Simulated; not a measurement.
# How settings change the result for Al(111)/Mo(100) interface (82 atoms), part 2 of 3

Aim: see how far forces, energy and pressure of Al(111)/Mo(100) interface (82 atoms) move when the settings change, and what each change costs. A setting counts as converged where the r.m.s. difference of forces stays under 1 % of the r.m.s. force.

Kohn-Sham DFT, PBE, PAW (set soft_2), plane waves.

The cell: 40 Al and 42 Mo. The host structure and its lattice constant were typed by rule, without a check against the phase diagram.

So far. Step 3 (Functional r2SCAN (500 eV)): Forces differ from the reference by 45 meV/Å r.m.s., 15 % of their size; the pressure by -2.4 GPa. It took 9.8 min and 14 cycles; the reference's time can't be set against it, since the two runs asked for unlike analyses. Step 4 (R2SCAN+rVV10 (500 eV)): Forces differ from the reference by 50 meV/Å r.m.s., 17 % of their size; the pressure by -3.4 GPa. It took 13 min and 14 cycles; the reference's time can't be set against it, since the two runs asked for unlike analyses.

## (5) Accuracy high

The program's preset is set to high. The cutoff stays at 420 eV, so this doesn't test the plane-wave basis.

This step: Kohn-Sham DFT, PBE, PAW (set soft_2), plane waves.

input.yaml reads:

```yaml
crystal:
  lattice:
    - [13.0495, 0.0, 0.0]
    - [-3.78322, 10.7549, 0.0]
    - [0.0, 0.0, 9.73076]
  atoms:
    [... the 82 atom lines of step 2 ...]
kpoints:
  mp_grid: { grid: [2, 2, 2] }
hamiltonian:
  xc: pbe
scf:
  occupations: { method: fermi_dirac, width: 0.1 }
output:
  forces: true
  stress: true
  populations: true
  dos:
    method: { smearing: { sigma: 0.15 } }
    de: 0.1
    projected:
      site_lists:
        Al: [0, 1, 2, 3, 4, 5, 6, 7, 8, 9, 10, 11, 12, 13, 14, 15, 16, 17, 18, 19, 20, 21, 22, 23, 24, 25, 26, 27, 28, 29, 30, 31, 32, 33, 34, 35, 36, 37, 38, 39]
        Mo: [40, 41, 42, 43, 44, 45, 46, 47, 48, 49, 50, 51, 52, 53, 54, 55, 56, 57, 58, 59, 60, 61, 62, 63, 64, 65, 66, 67, 68, 69, 70, 71, 72, 73, 74, 75, 76, 77, 78, 79, 80, 81]
  eigenvalues: true
accuracy: high
```

The run is started by

```bash
$ dft run input.yaml --threads 4 --pin off --max-ram 8192MiB --backend cpu --events-out ev --progress --plain --runs-dir out
```

Numbers of over 12 decimals in the logs are rounded to 6 here.

Output:

```text
[...]
Crystal: 82 atoms, lattice volume = 1365.674 Å³
Basis set: ecut = 420 eV, 26697 PW (Γ), exchange–correlation on 200×180×150 points (8 copies of the dense FFT grid, shifted against one another)
Bands: 436, of which v1, the nominal top of the filled ones, is band 354 counted from 1 (353 counted from 0)
Symmetry: 2 space group operations
[...]
k-points: 8
[...]
SCF iter   1: F=—  HF=-229646.792322 eV  |F-HF|=—  |Δ(HF+E_count)|=         —  Δρ=7.57e-3  dr2=3.14e0  ethr=1.77e-3  ⟨swp⟩=6.4  Hψ=13603  notcnv=0
[...]
SCF iter  10: F=—  HF=-229646.528682 eV  |F-HF|=—  |Δ(HF+E_count)|=   6.64e-9  Δρ=2.56e-7  dr2=2.33e-9  ethr=2.36e-12  ⟨swp⟩=3.0  Hψ=5253  notcnv=0
SCF iter  11: F=-229646.528682 eV  HF=-229646.528682 eV  |F-HF|=2.62e-10  |Δ(HF+E_count)|=  5.82e-10  Δρ=8.21e-8  dr2=4.07e-10  ethr=1.00e-12  ⟨swp⟩=4.0  Hψ=9331  notcnv=0
SCF 1 converged in 11 iterations: F = -229646.528682 eV  dr2 = 4.07e-10
[...]
SCF converged after 11 iterations
Free energy (F): -229646.528682 eV
[...]
Internal energy: -229644.808474 eV  (E = F + TS)
E sigma→0 (E₀):  -229645.668578 eV
Entropy (-TS):   -1.720207 eV (-20.978 meV/atom)
Fermi energy:    13.584902 eV
[...]
Σ components = -229646.528682   (vs F -229646.528682, Δ=0.00e0)
--- Forces (eV/Å), atoms counted from 1 ---
  atom   1  Al     0.02828371     0.08632078     0.40959461
  atom   2  Al    -0.70174406    -0.37011031     0.80859108
  atom   3  Al    -0.15119399    -0.41958720    -0.04018944
  atom   4  Al    -0.05858684    -0.00826730     0.14988286
[...]
atom  82  Mo    -0.07449822     0.01242770    -0.11980296
  max |Σ_I F_I| component: 4.67e-7 eV/Å
--- Stress (GPa, compression-positive) ---
        0.353975       1.008140       0.000000
        1.008140       0.822004       0.000000
        0.000000       0.000000      -3.155218
  P = ⅓ Tr σ = -0.6597 GPa (-6.597 kbar)
--- Band table (eV; the first three rows and the last of 8) ---
[...]
--- Löwdin populations: 82 sites ---
  site symbol       q [e]
     0     Al      2.9619
     1     Al      3.0545
     2     Al      2.9823
[...]
81     Mo     13.9691
  spilling = 0.005914 (of n_electrons = 708.000000)
```

Elapsed: 5.5 min, on 4 threads of Arm Neoverse V2, shared host; peak memory 6.4 GiB; 21 min of CPU time.

Forces differ from the reference by 0.004 meV/Å r.m.s., 0.0012 % of their size, well within a tolerance of 1 %.

## (6) Cutoff 300 eV

A lower cutoff means fewer plane waves; the question is what that does to the forces. It goes from 420 to 300 eV.

input.yaml, as its differences from that of step 5:

```diff
@@ -18,3 +18,3 @@
   dos:
-    method: { smearing: { sigma: 0.15 } }
+    method: { smearing: { sigma: 0.08 } }
     de: 0.1
@@ -25,2 +25,3 @@
   eigenvalues: true
-accuracy: high
+basis:
+  ecutwfc: "300 eV"
```

Output:

```text
[...]
Warning: basis.ecutwfc = 300 eV is below the records' recommended 420 eV, and the density's cutoff is lower with it unless basis.ecutrho_ratio is high enough to keep the records' density cutoff: compare with a run at a higher cutoff
[...]
Crystal: 82 atoms, lattice volume = 1365.674 Å³
Basis set: ecut = 300 eV, 16067 PW (Γ), exchange–correlation on 150×144×120 points (8 copies of the dense FFT grid, shifted against one another)
Bands: 436, of which v1, the nominal top of the filled ones, is band 354 counted from 1 (353 counted from 0)
Symmetry: 2 space group operations
[...]
k-points: 8
[...]
SCF iter   1: F=—  HF=-229643.331337 eV  |F-HF|=—  |Δ(HF+E_count)|=         —  Δρ=8.10e-3  dr2=3.10e0  ethr=1.77e-3  ⟨swp⟩=6.2  Hψ=13465  notcnv=0
[...]
SCF iter   9: F=-229643.077031 eV  HF=-229643.077031 eV  |F-HF|=1.28e-9  |Δ(HF+E_count)|=   8.33e-8  Δρ=9.48e-7  dr2=2.15e-8  ethr=1.41e-11  ⟨swp⟩=9.0  Hψ=11660  notcnv=0
SCF 1 converged in 9 iterations: F = -229643.077031 eV  dr2 = 2.15e-8
[...]
SCF converged after 9 iterations
Free energy (F): -229643.077031 eV
[...]
Internal energy: -229641.355165 eV  (E = F + TS)
E sigma→0 (E₀):  -229642.216098 eV
Entropy (-TS):   -1.721866 eV (-20.998 meV/atom)
Fermi energy:    13.591575 eV
[...]
--- Forces (eV/Å), atoms counted from 1 ---
  atom   1  Al     0.02632619     0.09254714     0.43553324
  atom   2  Al    -0.69352169    -0.36158461     0.81441804
  atom   3  Al    -0.14605381    -0.39806494    -0.02698532
  atom   4  Al    -0.07094429    -0.01852810     0.14372815
  atom   5  Al    -0.59484533    -0.27754091    -0.63021461
  atom   6  Al    -0.12173631     0.13049693     0.02448266
  atom   7  Al    -0.07773952     0.12840310    -0.20067175
  atom   8  Al     0.07094429     0.01852810     0.14372815
  atom   9  Al     0.13205953    -0.00722636     0.18670039
  atom  10  Al     0.69352169     0.36158461     0.81441804
  atom  11  Al    -0.49723566    -0.07053349    -0.32899623
  atom  12  Al    -0.22481909     0.52504063     0.37591736
  atom  13  Al     0.49465520     0.11680309    -0.31002042
  atom  14  Al     0.07287633     0.34790805    -0.33246313
[...]
atom  81  Mo    -0.13219017    -0.03177786    -0.01351212
  atom  82  Mo    -0.07534748     0.01698010    -0.14644726
  max |Σ_I F_I| component: 9.17e-6 eV/Å
--- Stress (GPa, compression-positive) ---
        0.488609       1.019885       0.000000
        1.019885       0.945449       0.000000
        0.000000       0.000000      -3.046700
  P = ⅓ Tr σ = -0.5375 GPa (-5.375 kbar)
--- Band table (eV; the first three rows and the last of 8) ---
[...]
--- Löwdin populations: 82 sites ---
  site symbol       q [e]
     0     Al      2.9600
     1     Al      3.0530
     2     Al      2.9805
[...]
81     Mo     13.9711
  spilling = 0.005899 (of n_electrons = 708.000000)
```

Run time: 3 min. Hardware: 4 threads; peak memory 6.7 GiB; 12 min of CPU time.

The program notes that the cutoff lies under the one recommended for these potentials.

Forces differ from the reference by 12 meV/Å r.m.s., 4.0 % of their size, over a tolerance of 1 %; the energy by +42 meV/atom and the pressure by +0.12 GPa. The setting is coarser than the default on purpose.

## (7) Cutoff 250 eV

A lower cutoff means fewer plane waves; the question is what that does to the forces. It goes from 420 to 250 eV.

input.yaml, as its differences from that of step 6:

```diff
@@ -18,3 +18,3 @@
   dos:
-    method: { smearing: { sigma: 0.08 } }
+    method: { smearing: { sigma: 0.1 } }
     de: 0.1
@@ -26,2 +26,2 @@
 basis:
-  ecutwfc: "300 eV"
+  ecutwfc: "250 eV"
```

Output:

```text
[...]
Crystal: 82 atoms, lattice volume = 1365.674 Å³
Basis set: ecut = 250 eV, 12259 PW (Γ), exchange–correlation on 144×120×108 points (8 copies of the dense FFT grid, shifted against one another)
Bands: 436, of which v1, the nominal top of the filled ones, is band 354 counted from 1 (353 counted from 0)
Symmetry: 2 space group operations
[...]
k-points: 8
[...]
SCF iter   1: F=—  HF=-229620.738666 eV  |F-HF|=—  |Δ(HF+E_count)|=         —  Δρ=1.59e-2  dr2=4.93e0  ethr=1.77e-3  ⟨swp⟩=6.4  Hψ=13385  notcnv=0
[...]
SCF iter   9: F=-229620.140785 eV  HF=-229620.140785 eV  |F-HF|=1.74e-8  |Δ(HF+E_count)|=   1.73e-8  Δρ=1.96e-6  dr2=8.91e-8  ethr=1.41e-11  ⟨swp⟩=7.4  Hψ=13279  notcnv=0
SCF 1 converged in 9 iterations: F = -229620.140785 eV  dr2 = 8.91e-8
[...]
SCF converged after 9 iterations
Free energy (F): -229620.140785 eV
[...]
Internal energy: -229618.421902 eV  (E = F + TS)
E sigma→0 (E₀):  -229619.281344 eV
Entropy (-TS):   -1.718883 eV (-20.962 meV/atom)
Fermi energy:    13.618903 eV
[...]
--- Forces (eV/Å), atoms counted from 1 ---
  atom   1  Al     0.03885200     0.04859227     0.43258546
  atom   2  Al    -0.75993330    -0.42771443     0.82977955
  atom   3  Al    -0.14350123    -0.44155533    -0.00451905
  atom   4  Al    -0.04796876    -0.01099598     0.15354562
  atom   5  Al    -0.60227085    -0.34259199    -0.63165118
  atom   6  Al    -0.09910638     0.09571775     0.05583996
  atom   7  Al    -0.09203225     0.12422018    -0.19337763
  atom   8  Al     0.04796876     0.01099598     0.15354562
  atom   9  Al     0.10482687    -0.03651530     0.17708101
  atom  10  Al     0.75993330     0.42771443     0.82977955
  atom  11  Al    -0.49910555    -0.07851403    -0.30637621
  atom  12  Al    -0.22777216     0.54766954     0.36370533
  atom  13  Al     0.49570828     0.11591190    -0.23612533
  atom  14  Al     0.07072721     0.34460514    -0.26996919
[...]
atom  81  Mo    -0.13312914    -0.01108043    -0.04484531
  atom  82  Mo    -0.08034992     0.03951408    -0.13176357
  max |Σ_I F_I| component: 1.98e-4 eV/Å
--- Stress (GPa, compression-positive) ---
        1.364798       1.054534       0.000000
        1.054534       1.933130       0.000000
        0.000000       0.000000      -1.870196
  P = ⅓ Tr σ = 0.4759 GPa (4.759 kbar)
--- Band table (eV; the first three rows and the last of 8) ---
[...]
--- Löwdin populations: 82 sites ---
  site symbol       q [e]
     0     Al      2.9521
     1     Al      3.0479
     2     Al      2.9737
[...]
81     Mo     13.9801
  spilling = 0.005828 (of n_electrons = 708.000000)
```

It took 2.5 min on 4 threads; peak memory 6 GiB.

Forces differ from the reference by 29 meV/Å r.m.s., 9.8 % of their size, far over a tolerance of 1 %; the energy by +322 meV/atom and the pressure by +1.1 GPa. The setting is coarser than the default on purpose.

## (8) Γ point alone

Dropping to Γ tests how far the cell itself samples the zone.

input.yaml, as its differences from that of step 7:

```diff
@@ -8,3 +8,3 @@
 kpoints:
-  mp_grid: { grid: [2, 2, 2] }
+  mp_grid: { grid: [1, 1, 1] }
 hamiltonian:
@@ -16,5 +16,5 @@
   stress: true
-  populations: true
+  populations: intrinsic
   dos:
-    method: { smearing: { sigma: 0.1 } }
+    method: { smearing: { sigma: 0.08 } }
     de: 0.1
@@ -25,3 +25 @@
   eigenvalues: true
-basis:
-  ecutwfc: "250 eV"
```

Output:

```text
[...]
Crystal: 82 atoms, lattice volume = 1365.674 Å³
Basis set: ecut = 420 eV, 26697 PW (Γ), exchange–correlation on 180×160×144 points (8 copies of the dense FFT grid, shifted against one another)
Bands: 436, of which v1, the nominal top of the filled ones, is band 354 counted from 1 (353 counted from 0)
Symmetry: 2 space group operations
[...]
k-points: 1
[...]
SCF iter   1: F=—  HF=-229648.050135 eV  |F-HF|=—  |Δ(HF+E_count)|=         —  Δρ=8.01e-3  dr2=2.63e0  ethr=1.77e-3  ⟨swp⟩=6.0  Hψ=1684  notcnv=0
[...]
SCF iter   9: F=-229647.827456 eV  HF=-229647.827456 eV  |F-HF|=3.84e-9  |Δ(HF+E_count)|=   1.20e-7  Δρ=1.15e-6  dr2=3.98e-8  ethr=1.41e-11  ⟨swp⟩=9.0  Hψ=1460  notcnv=0
SCF 1 converged in 9 iterations: F = -229647.827456 eV  dr2 = 3.98e-8
[...]
SCF converged after 9 iterations
Free energy (F): -229647.827456 eV
[...]
Internal energy: -229645.803799 eV  (E = F + TS)
E sigma→0 (E₀):  -229646.815627 eV
Entropy (-TS):   -2.023657 eV (-24.679 meV/atom)
Fermi energy:    13.603396 eV
[...]
--- Forces (eV/Å), atoms counted from 1 ---
  atom   1  Al    -0.00338614     0.14407196     0.38512521
  atom   2  Al    -0.65224456    -0.43508045     0.79582406
  atom   3  Al    -0.12699857    -0.39472164    -0.07077406
  atom   4  Al    -0.15577647    -0.00040001     0.04224647
  atom   5  Al    -0.58400913    -0.27675360    -0.67635594
  atom   6  Al    -0.07210454     0.19074072     0.05213707
  atom   7  Al    -0.09148645     0.15836137    -0.16557924
  atom   8  Al     0.15577647     0.00040001     0.04224647
  atom   9  Al     0.11101518     0.00315928     0.17548510
  atom  10  Al     0.65224456     0.43508045     0.79582406
  atom  11  Al    -0.54316619    -0.26615347    -0.34719003
  atom  12  Al    -0.14131472     0.51327665     0.39681444
  atom  13  Al     0.43669683     0.11376171    -0.28768122
  atom  14  Al     0.17076770     0.22952266    -0.28081143
[...]
atom  81  Mo    -0.24230815     0.11029578     0.04790630
  atom  82  Mo    -0.13112123    -0.22519068    -0.03371058
  max |Σ_I F_I| component: 3.20e-5 eV/Å
--- Stress (GPa, compression-positive) ---
        2.486796       2.131988       0.000000
        2.131988       1.390466       0.000000
        0.000000       0.000000      -7.182841
  P = ⅓ Tr σ = -1.1019 GPa (-11.019 kbar)
--- Band table (eV) ---
[...]
--- intrinsic populations: 82 sites ---
  site symbol       q [e]
     0     Al      2.9729
     1     Al      3.0576
     2     Al      3.0057
[...]
81     Mo     14.0579
  spilling = 0.000000 (of n_electrons = 708.000000)
```

Elapsed: 28 s, on 4 threads; peak memory 2 GiB.

Forces differ from the reference by 120 meV/Å r.m.s., 40 % of their size, far over a tolerance of 1 %; the energy by -16 meV/atom and the pressure by -0.44 GPa. The setting is coarser than the default on purpose.

## (9) What each setting buys

Each row is set against the plane-wave reference (Kohn-Sham DFT, PBE, PAW (set soft_2), plane waves; r.m.s. force component 0.298 eV/Å). Energies are set beside the reference only for runs with its functional, potentials and electron count. The program adds a Pulay correction for the finite basis to its stress, so pressure follows the cutoff otherwise than in a code without one. Times are for 4 threads of Arm Neoverse V2, shared host. The reference's time includes grids, which some other runs skip.

```csv
run,"Δ force, r.m.s. (meV/Å)",share of r.m.s. force (%),Δ energy (meV/atom),Δ pressure (GPa),cycles,time,host memory (GiB)
reference,-,-,-,-,9,5.2 min,6.3
functional r2SCAN (500 eV),44.6,15.0,-,-2.40,14,9.8 min,7.6
r2SCAN+rVV10 (500 eV),50.4,16.9,-,-3.37,14,13 min,7.4
accuracy high,0.004,0.0012,0,0,11,5.5 min,6.4
cutoff 300 eV,11.8,3.96,42.1,0.122,9,3 min,6.7
cutoff 250 eV,29.3,9.84,322,1.14,9,2.5 min,6.0
Γ point alone,120,40.2,-15.8,-0.442,9,28 s,2.0
```

## (10) The reference in detail

The comparisons rest on this run, so its electronic structure is set out here.

Length of the force by element:

```csv
element,coordination,atoms,mean length of the force (eV/Å),spread,least,most
Al,all,40,0.479,0.259,0.161,1.13
Mo,all,42,0.415,0.253,0.138,0.959
```

Löwdin charges by element (they lack the spilled electrons, 0.051 e an atom on average):

```csv
element,coordination,atoms,mean charge (e),spread,least,most
Al,all,40,-0.0043,0.0346,-0.104,0.0656
Mo,all,42,0.104,0.108,-0.0059,0.268
```

By region:

```csv
region,atoms,mean length of the force (eV/Å)
Al,40,0.479
Mo,42,0.415
```

States in the cell by windows of 1 eV, zero at the Fermi level; the larger projections on atomic orbitals stand beside the total:

```csv
from (eV),to (eV),total,Mo d,Al p,Al s,Mo s
-14,-11,0.0,0.0,0.0,0.0,0.0
-11,-10,1.2,0.0,0.3,0.7,0.1
-10,-9,3.8,0.1,1.4,1.9,0.4
-9,-8,7.6,0.2,3.3,3.0,0.9
-8,-7,10.9,0.6,4.4,3.8,1.9
-7,-6,15.0,1.8,6.2,4.7,2.1
-6,-5,24.1,6.8,7.8,6.6,2.6
-5,-4,40.4,21.7,8.5,4.0,5.6
-4,-3,62.4,41.6,12.5,2.6,4.7
-3,-2,79.4,60.5,13.3,2.4,1.8
-2,-1,67.1,47.9,12.9,2.4,2.2
-1,0,58.2,40.3,11.1,2.5,2.2
0,1,56.0,40.5,8.7,3.2,1.6
```

The stored curve holds about 370 of the 708 electrons; the rest, give or take the few that broadening carries across the Fermi level, lie in deeper levels below its range.

The levels nearest the highest filled one (over half full), pooled over k-points and spins:

```csv
level less the highest filled one (eV),occupation
-0.0279,1.15
-0.0155,1.08
-0.0118,1.07
-0.0054,1.03
-0.0047,1.03
0,1.01
0.0069,0.972
0.0084,0.965
0.0144,0.935
0.0164,0.925
0.0205,0.904
0.0211,0.902
```

Planar average of the electrostatic potential energy along the normal, with the Fermi level as zero, after a running mean with a triangular window 4 Å wide at its base:

```csv
height (Å),potential energy (eV)
0.0,-5.20
0.3,-4.46
0.5,-3.87
0.8,-3.47
1.1,-3.25
1.4,-3.15
1.6,-3.15
1.9,-3.25
2.2,-3.46
2.4,-3.83
2.7,-4.38
3.0,-5.09
3.2,-5.90
3.5,-6.75
3.8,-7.63
4.1,-8.55
4.3,-9.51
4.6,-10.42
5.0,-11.38
5.3,-11.72
5.5,-11.94
5.8,-12.17
6.1,-12.41
6.4,-12.53
6.6,-12.46
6.9,-12.25
7.2,-12.01
7.4,-11.80
7.7,-11.49
8.0,-10.97
8.2,-10.19
8.5,-9.24
8.8,-8.26
9.1,-7.34
9.3,-6.46
9.6,-5.61
```

(Continued in part 3 of 3.)

[Logs are printed without paths, hosts, clocks, repeated set-up lines and the standing remarks that a program may print on its own settings, such as how far it seeks lower states.]

[Hosts, paths, dates, database ids (printed as entryN), source tags and the programs' standing remarks are cut or masked in the printed files.]
